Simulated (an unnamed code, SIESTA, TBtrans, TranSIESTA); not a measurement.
## Transport through two Ag(100) faces with their outer planes 3.3 Å apart

Which level of theory is enough for the transmission of two Ag(100) faces with their outer planes 3.3 Å apart? The current runs along the third cell vector; the first and last atoms are layers of the leads.

Calculated with SIESTA 5.4.2, TranSIESTA 5.4.2, TBtrans 5.4.2 and the unnamed code; PBE, numerical atomic orbitals (DZP), PseudoDojo norm-conserving files converted to PSML; other levels are named step by step, in the first sound run; inputs show where later runs differ.

## Step 1: The starting structure

The cell holds 12 atoms: 12 Ag. Cell: a = 2.934 Å, b = 2.934 Å, c = 26.125 Å, α = 90.0°, β = 90.0°, γ = 90.0°. Regions: left electrode layer, 4 atoms (4 Ag); scattering region, 4 atoms (4 Ag); right electrode layer, 4 atoms (4 Ag). The structure's axis is c.

Structure file:

```
Ag
1.0
     2.93449    0.00000    0.00000
     0.00000    2.93449    0.00000
     0.00000    0.00000   26.12500
Ag
12
Cartesian
  0.0000 0.0000 1.0375
  1.4672 1.4672 3.1125
  0.0000 0.0000 5.1875
  1.4672 1.4672 7.2625
  0.0000 0.0000 9.3375
  1.4672 1.4672 11.4125
  0.0000 0.0000 14.7125
  1.4672 1.4672 16.7875
  0.0000 0.0000 18.8625
  1.4672 1.4672 20.9375
  0.0000 0.0000 23.0125
  1.4672 1.4672 25.0875
```

## Step 2: The electrode

The half-infinite leads enter through self-energies, which come from the Hamiltonian of one bulk principal layer. This run also gives the lead's Fermi level, to which the junction is matched.

ELEC.fdf

```
SystemLabel ELEC
NumberOfAtoms 4
NumberOfSpecies 1
%block ChemicalSpeciesLabel
  1 47 Ag
%endblock ChemicalSpeciesLabel
LatticeConstant 1.0 Ang
%block LatticeVectors
  2.934493 0.000000 0.000000
  0.000000 2.934493 0.000000
  0.000000 0.000000 8.300000
%endblock LatticeVectors
AtomicCoordinatesFormat Ang
%block AtomicCoordinatesAndAtomicSpecies
  0.000000 0.000000 1.037500 1
  1.467247 1.467247 3.112500 1
  0.000000 0.000000 5.187500 1
  1.467247 1.467247 7.262500 1
%endblock AtomicCoordinatesAndAtomicSpecies
XC.Functional GGA
XC.Authors PBE
PAO.BasisSize DZP
PAO.EnergyShift 0.01 Ry
PAO.SplitNorm 0.15
Mesh.Cutoff 300 Ry
ElectronicTemperature 300 K
Spin non-polarized
MaxSCFIterations 200
SCF.MustConverge true
SCF.DM.Tolerance 0.0001
SCF.H.Tolerance 0.001 eV
SCF.Mixer.Method Pulay
SCF.Mixer.Weight 0.05
SCF.Mixer.History 10
WriteMullikenPop 1
%block kgrid.MonkhorstPack
  10 0 0 0.0
  0 10 0 0.0
  0 0 12 0.0
%endblock kgrid.MonkhorstPack
Diag.ParallelOverK true
TS.HS.Save true
TS.DE.Save true
```

Started as:

```console
OMP_NUM_THREADS=1 mpirun -n 4 siesta ELEC.fdf > dzp.lead.out
```

The program printed:

```text
[set-up: chosen lines alone; mixer, timer, moment and ruler lines and repeats of a warning are left out throughout]
                           *  WELCOME TO SIESTA  *
reinit: Reading from file ELEC.fdf
reinit: System Label: ELEC
Semicore shell(s) with  8 electrons included in the valence for Ag
%block PAO.Basis                 # Define Basis set
# WARNING: This information might be incomplete!
Ag                    5                    # Species label, number of l-shells
 n=4   0   1                         # n, l, Nzeta
   2.481
   1.000
 n=5   0   2                         # n, l, Nzeta
   6.899      5.057
   1.000      1.000
 n=4   1   1                         # n, l, Nzeta
   2.799
   1.000
 n=5   1   1                         # n, l, Nzeta
   6.899
   1.000
 n=4   2   2                         # n, l, Nzeta
   4.369      2.859
   1.000      1.000
%endblock PAO.Basis
siesta: System type = bulk
initatomlists: Number of atoms, orbitals, and projectors:      4    76    72
redata: Spin configuration                          = none
redata: Mesh Cutoff                                 =   300.0000 Ry
redata: Max. number of SCF Iter                     =      200
Total number of electrons:    76.000000
siesta: k-grid: Number of k-points = 660
Attempting to read DM from file... Failed...
InitMesh: MESH = 32 x 32 x 90 = 92160
InitMesh: Mesh cutoff (required, used) =   300.000   324.961 Ry
[...]
iscf     Eharris(eV)        E_KS(eV)     FreeEng(eV)     dDmax    Ef(eV) dHmax(eV)
   scf:    1   -16813.320232   -16851.165799   -16851.169109  1.344893 -0.320933 13.184916
   scf:    2   -16860.070717   -16855.728457   -16855.730987  0.179246 -0.621966 11.371244
   scf:    3   -16873.970710   -16868.509598   -16868.513023  0.853239 -1.947045  0.536641
   scf:    4   -16868.221364   -16868.425286   -16868.428471  0.082885 -2.102119  0.939258
   scf:    5   -16868.576825   -16868.511838   -16868.515224  0.074983 -2.140348  0.404751
   scf:    6   -16868.531860   -16868.528106   -16868.531487  0.037732 -2.114794  0.048035
   scf:    7   -16868.525503   -16868.527459   -16868.530846  0.013138 -2.123498  0.095260
mix: Pulay -- inversion failed, > SVD [rank/size] 4 / 6
   scf:    8   -16868.528881   -16868.528330   -16868.531717  0.004719 -2.115135  0.020217
   scf:    9   -16868.528412   -16868.528379   -16868.531765  0.001922 -2.115201  0.005192
   scf:   10   -16868.528385   -16868.528383   -16868.531769  0.000609 -2.115231  0.000480
   scf:   11   -16868.528383   -16868.528383   -16868.531768  0.000185 -2.115243  0.000938
   scf:   12   -16868.528383   -16868.528383   -16868.531768  0.000060 -2.115252  0.001376
   scf:   13   -16868.528383   -16868.528383   -16868.531769  0.000138 -2.115308  0.000025
   scf:   14   -16868.528383   -16868.528383   -16868.531769  0.000000 -2.115308  0.000022
SCF Convergence by DM+H criterion
max |DM_out - DM_in|         :     0.0000004490
max |H_out - H_in|      (eV) :     0.0000222612
SCF cycle converged after 14 iterations
[...]
siesta: E_KS(eV) =           -16868.5284
[...]
Max    0.003263    constrained
[...]
siesta: Final energy (eV):
siesta:  Band Struct. =   -2409.512010
siesta:       Kinetic =    5764.240792
siesta:       Hartree =    3974.361369
siesta:         Edftu =       0.000000
siesta:       Eso     =       0.000000
siesta:    Ext. field =       0.000000
siesta:         Exch. =   -2381.760630
siesta:         Corr. =    -137.866713
siesta:     Bulk bias =       0.000000
siesta:   Exch.-corr. =   -2519.627343
siesta:  Ion-electron =  -14013.649716
siesta:       Ion-ion =  -10073.853485
siesta:       Ekinion =       0.000000
siesta: D3 dispersion =       0.000000
siesta:         Total =  -16868.528383
siesta:         Fermi =      -2.115308
[...]
WARNING: BASIS_ENTHALPY and BASIS_HARRIS_ENTHALPY files are deprecated. They will be removed in future releases.
[...]
Mulliken Atomic Populations:
Atom #   charge [q] valence [e]  Species
     1    -0.000000   19.000000  Ag
     2     0.000000   19.000000  Ag
     3    -0.000000   19.000000  Ag
     4     0.000000   19.000000  Ag
--------------------
 Total    -0.000000
[...]
Job completed
Job completed
```

Elapsed: 13 s, on 4 MPI ranks of Arm Neoverse V2, shared host; peak memory 0.67 GiB.

Numbers from this step:

```
free energy                                    : -16868.5318 eV
Fermi energy                                   : -2.115 eV
orbitals                                       : 76
largest coupling past the next principal layer : 0 eV
```

SIESTA lists orbital radii in bohr. The longest on the lead's atoms, 6.90 bohr, is 3.65 Å, so two such orbitals overlap up to 7.30 Å; the nearest atoms of layers two apart are 10.58 Å apart. The projectors of the pseudopotentials let the Hamiltonian reach a little farther than the overlap.

A principal layer may touch only the next one. The stored Hamiltonian has no element past the next layer.

## Step 3: The junction at zero bias, case PBE, DZP

This step: PBE, numerical atomic orbitals (DZP), PseudoDojo norm-conserving files converted to PSML; open system by non-equilibrium Green functions (TranSIESTA 5.4.2).

Now the junction itself. A periodic cycle gives a start, then the density is found from Green functions with open boundaries, summed on a complex contour that starts below the deepest valence shell.

DEV.fdf

```
SystemLabel DEV
NumberOfAtoms 12
NumberOfSpecies 1
%block ChemicalSpeciesLabel
  1 47 Ag
%endblock ChemicalSpeciesLabel
LatticeConstant 1.0 Ang
%block LatticeVectors
  2.934493 0.000000 0.000000
  0.000000 2.934493 0.000000
  0.000000 0.000000 26.125000
%endblock LatticeVectors
AtomicCoordinatesFormat Ang
%block AtomicCoordinatesAndAtomicSpecies
  0.000000 0.000000 1.037500 1
  1.467247 1.467247 3.112500 1
  0.000000 0.000000 5.187500 1
  1.467247 1.467247 7.262500 1
  0.000000 0.000000 9.337500 1
  1.467247 1.467247 11.412500 1
  0.000000 0.000000 14.712500 1
  1.467247 1.467247 16.787500 1
  0.000000 0.000000 18.862500 1
  1.467247 1.467247 20.937500 1
  0.000000 0.000000 23.012500 1
  1.467247 1.467247 25.087500 1
%endblock AtomicCoordinatesAndAtomicSpecies
XC.Functional GGA
XC.Authors PBE
PAO.BasisSize DZP
PAO.EnergyShift 0.01 Ry
PAO.SplitNorm 0.15
Mesh.Cutoff 300 Ry
ElectronicTemperature 300 K
Spin non-polarized
MaxSCFIterations 200
SCF.MustConverge true
SCF.DM.Tolerance 0.002
SCF.H.Tolerance 0.03 eV
TS.SCF.DM.Tolerance 0.0001
TS.SCF.H.Tolerance 2.205e-04 Ry
SCF.Mixer.Method Pulay
SCF.Mixer.Weight 0.05
SCF.Mixer.History 10
WriteMullikenPop 1
%block kgrid.MonkhorstPack
  10 0 0 0.0
  0 10 0 0.0
  0 0 2 0.0
%endblock kgrid.MonkhorstPack
%block TS.Elecs
  Left
  Right
%endblock TS.Elecs
%block TS.Elec.Left
  HS ELEC.TSHS
  DM-init bulk
  chemical-potential Left
  semi-inf-direction -A3
  electrode-position 1
  bulk true
  Eta 0.0001 eV
  Out-of-core true
  tbt.Out-of-core false
%endblock TS.Elec.Left
%block TS.Elec.Right
  HS ELEC.TSHS
  DM-init bulk
  chemical-potential Right
  semi-inf-direction +A3
  electrode-position end -1
  bulk true
  Eta 0.0001 eV
  Out-of-core true
  tbt.Out-of-core false
%endblock TS.Elec.Right
%block TS.ChemPots
  Left
  Right
%endblock TS.ChemPots
%block TS.ChemPot.Left
  mu V/2
  contour.eq
    begin
      C-Left
      T-Left
    end
%endblock TS.ChemPot.Left
%block TS.Contour.C-Left
  part circle
  from -110.0 eV + V/2 to -10 kT + V/2
  points 40
  method g-legendre
%endblock TS.Contour.C-Left
%block TS.Contour.T-Left
  part tail
  from prev to inf
  points 10
  method g-fermi
%endblock TS.Contour.T-Left
%block TS.ChemPot.Right
  mu -V/2
  contour.eq
    begin
      C-Right
      T-Right
    end
%endblock TS.ChemPot.Right
%block TS.Contour.C-Right
  part circle
  from -110.0 eV - V/2 to -10 kT - V/2
  points 40
  method g-legendre
%endblock TS.Contour.C-Right
%block TS.Contour.T-Right
  part tail
  from prev to inf
  points 10
  method g-fermi
%endblock TS.Contour.T-Right
TS.Elecs.Neglect.Principal true
TS.Contours.Eq.Pole 2.5 eV
%block TS.Contours.nEq
  neq
%endblock TS.Contours.nEq
%block TS.Contour.nEq.neq
  part line
  from -|V|/2 - 5 kT to |V|/2 + 5 kT
  delta 0.02 eV
  method mid-rule
%endblock TS.Contour.nEq.neq
Diag.ParallelOverK true
SaveElectrostaticPotential true
DM.UseSaveDM true
SolutionMethod transiesta
TS.Voltage 0 eV
TS.SCF.dQ.Converge false
TS.Contours.nEq.Eta 0.005 eV
```

Started as:

```console
OMP_NUM_THREADS=1 mpirun -n 4 siesta DEV.fdf > dzp.scf0.out
```

The program printed:

```text
[set-up: chosen lines alone; mixer, timer, moment and ruler lines and repeats of a warning are left out throughout]
                           *  WELCOME TO SIESTA  *
reinit: Reading from file DEV.fdf
reinit: System Label: DEV
Semicore shell(s) with  8 electrons included in the valence for Ag
# WARNING: This information might be incomplete!
siesta: System type = bulk
initatomlists: Number of atoms, orbitals, and projectors:     12   228   216
redata: Spin configuration                          = none
redata: Mesh Cutoff                                 =   300.0000 Ry
redata: Max. number of SCF Iter                     =      200
Total number of electrons:   228.000000
siesta: k-grid: Number of k-points = 116
Electrode: Left has very few k-points in the semi-infinite direction, at least 20 is recommended.
ts: Voltage                                         =    0.0000 Volts
ts: Electronic temperature                          =  300.000000 K
ts: Solution method                                 =    BTD
ts:           >> Electrodes <<
ts: >> Left
ts:   Semi-infinite direction for electrode         = negative wrt. E3
ts:   Chemical shift                                =    0.000000 eV
ts:   Electronic temperature                        =  300.000000 K
ts:   Bulk H, S in electrode region                 =    T
ts: >> Right
ts:   Semi-infinite direction for electrode         = positive wrt. E3
ts:   Chemical shift                                =    0.000000 eV
ts:   Electronic temperature                        =  300.000000 K
ts:   Bulk H, S in electrode region                 =    T
ts:            >> Residual contour <<
ts:    Number of poles                              =   16
ts:          >> Equilibrium contour <<
 Left principal cell is perfect!
 Right principal cell is perfect!
Attempting to read DM, EDM from TSDE file... Failed...
Attempting to read DM from file... Failed...
transiesta: Initialization run using siesta
InitMesh: MESH = 32 x 32 x 288 = 294912
InitMesh: Mesh cutoff (required, used) =   300.000   328.652 Ry
[...]
iscf     Eharris(eV)        E_KS(eV)     FreeEng(eV)     dDmax    Ef(eV) dHmax(eV)
   scf:    1   -50416.631639   -50544.717555   -50544.729371  1.596863 -0.408635 27.490399
   scf:    2   -50510.359749   -50547.755284   -50547.762813  0.309036 -0.131575 73.848654
   scf:    3   -50573.587109   -50562.552942   -50562.561878  0.043517 -0.500605 45.082764
   scf:    4   -50602.424712   -50588.653727   -50588.662410  0.355473 -1.583359  9.952907
   scf:    5   -50607.905733   -50603.698967   -50603.705634  0.514508 -2.391511 14.024850
   scf:    6   -50600.036219   -50603.663930   -50603.674364  0.076619 -2.834621 14.766219
   scf:    7   -50605.092686   -50604.606599   -50604.616564  0.022746 -2.724629  4.907113
   scf:    8   -50600.003986   -50603.402475   -50603.410352  0.048828 -2.530735 16.263812
   scf:    9   -50605.128919   -50604.691422   -50604.700685  0.026391 -2.670777  3.104624
   scf:   10   -50604.750590   -50604.742980   -50604.752743  0.008434 -2.712886  0.386520
   scf:   11   -50604.741115   -50604.742922   -50604.752875  0.003387 -2.722707  0.201611
   scf:   12   -50604.736890   -50604.742984   -50604.753170  0.011995 -2.711028  0.708068
   scf:   13   -50604.746501   -50604.745047   -50604.755221  0.004571 -2.724824  0.479892
   scf:   14   -50604.743706   -50604.745791   -50604.755869  0.006738 -2.751834  0.200233
   scf:   15   -50604.740793   -50604.745021   -50604.755364  0.008056 -2.758516  0.568343
   scf:   16   -50604.745351   -50604.746653   -50604.756871  0.001139 -2.753599  0.209573
   scf:   17   -50604.746535   -50604.746783   -50604.757041  0.000451 -2.756771  0.079995
   scf:   18   -50604.746873   -50604.746843   -50604.757084  0.000348 -2.757380  0.013692
SCF Convergence by DM+H criterion
max |DM_out - DM_in|         :     0.0003481677
max |H_out - H_in|      (eV) :     0.0136923045
SCF cycle converged after 18 iterations
[...]
*  WELCOME TO TRANSIESTA  *
[...]
transiesta: Initializing bulk DM in electrodes.
[...]
transiesta: Charge distribution, target =    228.00000
Total charge                  [Q]  :    227.96345
Device                        [D]  :     75.67719
Left                          [E1] :    75.65120
Left                 / device [C1] :     0.31753
Right                         [E2] :    75.65120
Right                / device [C2] :     0.31753
Other                         [O]  :      0.34880
Excess charge                [dQ]  : -3.65484E-02
ts-q:         D        E1        C1        E2        C2         dQ
ts-q:    75.688    75.651     0.386    75.651     0.386  0.111E+00
[...]
iscf     Eharris(eV)        E_KS(eV)     FreeEng(eV)     dDmax    Ef(eV) dHmax(eV)
ts-scf:    1   -61709.891909   -61707.844832   -61707.844832  0.025980 -2.757380  2.227953
ts-q:    75.651    75.651    -0.096    75.651    -0.093 -0.887E+00
ts-scf:    2   -61656.620607   -61690.596547   -61690.596547  0.197497 -2.757380 20.602911
ts-q:    75.687    75.651     0.341    75.651     0.340  0.198E-01
ts-scf:    3   -61718.937143   -61706.374059   -61706.374059  0.181280 -2.757380  0.398648
ts-q:    75.686    75.651     0.334    75.651     0.338  0.904E-02
ts-scf:    4   -61706.108211   -61706.244046   -61706.244046  0.002707 -2.757380  0.285464
ts-q:    75.686    75.651     0.336    75.651     0.336  0.838E-02
ts-scf:    5   -61706.226918   -61706.235812   -61706.235812  0.000960 -2.757380  0.150990
ts-q:    75.688    75.651     0.327    75.651     0.327 -0.639E-02
ts-scf:    6   -61705.845770   -61706.045970   -61706.045970  0.003416 -2.757380  0.152593
ts-q:    75.690    75.651     0.343    75.651     0.343  0.275E-01
ts-scf:    7   -61707.276107   -61706.659889   -61706.659889  0.005480 -2.757380  0.579127
ts-q:    75.687    75.651     0.327    75.651     0.327 -0.898E-02
ts-scf:    8   -61705.509375   -61706.100087   -61706.100087  0.006157 -2.757380  0.203474
ts-q:    75.688    75.651     0.339    75.651     0.339  0.171E-01
ts-scf:    9   -61706.815566   -61706.454617   -61706.454617  0.004815 -2.757380  0.348961
ts-q:    75.687    75.651     0.330    75.651     0.330 -0.169E-02
ts-scf:   10   -61705.923985   -61706.195504   -61706.195504  0.003409 -2.757380  0.047608
ts-q:    75.687    75.651     0.331    75.651     0.331 -0.559E-03
ts-scf:   11   -61706.227769   -61706.211313   -61706.211313  0.000199 -2.757380  0.023500
ts-q:    75.687    75.651     0.332    75.651     0.332  0.184E-02
ts-scf:   12   -61706.280606   -61706.245321   -61706.245321  0.000390 -2.757380  0.029643
ts-q:    75.687    75.651     0.331    75.651     0.331  0.123E-02
ts-scf:   13   -61706.229704   -61706.237680   -61706.237680  0.000106 -2.757380  0.017133
ts-q:    75.687    75.651     0.331    75.651     0.331  0.545E-03
ts-scf:   14   -61706.217446   -61706.227758   -61706.227758  0.000151 -2.757380  0.000384
ts-q:    75.687    75.651     0.331    75.651     0.331  0.529E-03
ts-scf:   15   -61706.227183   -61706.227475   -61706.227475  0.000004 -2.757380  0.000018
SCF Convergence by DM+H criterion
max |DM_out - DM_in|         :     0.0000043172
max |H_out - H_in|      (eV) :     0.0000182288
     Q(TS) - Q(dev)          :     0.0005288966
SCF cycle converged after 15 iterations
[...]
siesta: E_KS(eV) =           -50604.6529
[...]
Max    0.429985    constrained
[...]
Max    0.429985    constrained
[...]
transiesta: Charge distribution, target =    228.00000
Total charge                  [Q]  :    228.00053
Device                        [D]  :     75.68713
Left                          [E1] :    75.65120
Left                 / device [C1] :     0.33110
Right                         [E2] :    75.65120
Right                / device [C2] :     0.33110
Other                         [O]  :      0.34880
Excess charge                [dQ]  :  5.28897E-04
[...]
siesta: Final energy (eV):
siesta:  Band Struct. =   -7365.882301
siesta:       Kinetic =   17296.375034
siesta:       Hartree =   14635.254845
siesta:         Edftu =       0.000000
siesta:       Eso     =       0.000000
siesta:    Ext. field =       0.000000
siesta:         Exch. =   -7144.955639
siesta:         Corr. =    -412.937563
siesta:     Bulk bias =       0.000000
siesta:   Exch.-corr. =   -7557.893203
siesta:  Ion-electron =  -47607.767465
siesta:       Ion-ion =  -27370.622152
siesta:       Ekinion =       0.000000
siesta: D3 dispersion =       0.000000
siesta:         Total =  -50604.652941
ts:         E-dN  =       0.000000
ts:     Band Stru =   -2444.015656
ts:       Kinetic =    5771.340660
ts:      Ion-elec =  -47184.307625
ts:         Total =  -61706.227475
siesta:         Fermi =      -2.757380
siesta: Atomic forces (eV/Ang):
siesta:      1    0.000001    0.000001   -0.001642
siesta:      2   -0.000002   -0.000002   -0.005233
siesta:      3    0.000001    0.000001    0.007562
siesta:      4   -0.000001   -0.000001    0.092727
siesta:      5    0.000001    0.000001    0.087924
siesta:      6    0.000055    0.000055    0.429927
siesta:      7    0.000001    0.000001   -0.429985
siesta:      8   -0.000001   -0.000001   -0.087925
siesta:      9    0.000001    0.000001   -0.092729
siesta:     10   -0.000002   -0.000002   -0.007563
siesta:     11    0.000001    0.000001    0.005234
siesta:     12   -0.000002   -0.000002    0.001642
siesta: ----------------------------------------
siesta:    Tot    0.000053    0.000053   -0.000059
[...]
WARNING: BASIS_ENTHALPY and BASIS_HARRIS_ENTHALPY files are deprecated. They will be removed in future releases.
[...]
Mulliken Atomic Populations:
Atom #   charge [q] valence [e]  Species
     1    -0.000000   19.000000  Ag
     2     0.000000   19.000000  Ag
     3    -0.000203   19.000203  Ag
     4     0.009051   18.990949  Ag
     5    -0.095009   19.095009  Ag
     6     0.085896   18.914104  Ag
     7     0.085896   18.914104  Ag
     8    -0.095009   19.095009  Ag
     9     0.009051   18.990949  Ag
    10    -0.000203   19.000203  Ag
    11    -0.000000   19.000000  Ag
    12     0.000000   19.000000  Ag
--------------------
 Total    -0.000529
[...]
Job completed
Job completed
```

Elapsed: 94 s, on 4 MPI ranks; peak memory 0.81 GiB.

Numbers from this step:

- orbitals: 228
- excess charge of the open region: 5.29e-4 e

The open region is not held to a fixed charge; it ends 5.3e-4 electron over neutrality, which is small.

(Continued in part 2 of 4.)

[Logs are printed without paths, hosts, clocks, repeated set-up lines and the standing remarks that a program may print on its own settings, such as how far it seeks lower states.]

[Hosts, paths, dates, database ids (printed as entryN), source tags and the programs' standing remarks are cut or masked in the printed files.]

[The hand estimate by Mott's formula is printed only where it lies within 25 % of the full integral.]
